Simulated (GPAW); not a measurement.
Computed results, one entry a study.

Cl/Al(110) in an electric field. The cell holds 6 atoms: 5 Al and 1 Cl. Its edges and angles: a = 4.050 Å, b = 2.864 Å, c = 26.069 Å, α = 90.0°, β = 90.0°, γ = 90.0°. Vacuum lies along c. The calculation used GPAW, PAW setups; slab in vacuum (and 2 further levels or steps) in GPAW 26.7.0, with mode pw, cutoff 400 eV, PBE, k mesh (8, 11), fermi-dirac smearing, smearing width 0.1 eV, nbands 200, dipole on, probe 6.8 Å in one of its runs. The work function, upper and lower face is 6.041 and 4.042 eV, the dipole along the normal is -0.128 e Å and the induced dipole per field is 0.643 e Å per V/Å. The out-of-plane polarisability per area, α/(ε0 A) is 10.0 Å. It took 10 runs, 29 min in all on 1 thread of Arm Neoverse V2, shared host (the runs of this entry). The field induces 0.643 e Å per V/Å, a polarisable thickness α/(ε0 A) of 10.0 Å beside 7.83 Å between the outermost nuclei. A perfect conductor would give the distance between its two image planes; a dielectric of thickness t gives t(1 - 1/ε). The two faces differ by 2.0 eV, the step that the slab's dipole makes (e p/(ε0 A) gives 2.0 eV), so the dipole layer is needed. The in-plane lattice was kept as typed, which isn't the functional's own and leaves some strain; spin-orbit coupling and temperature are left out.

[Hosts, paths, dates, database ids (printed as entryN), source tags and the programs' standing remarks are cut or masked in the printed files.]
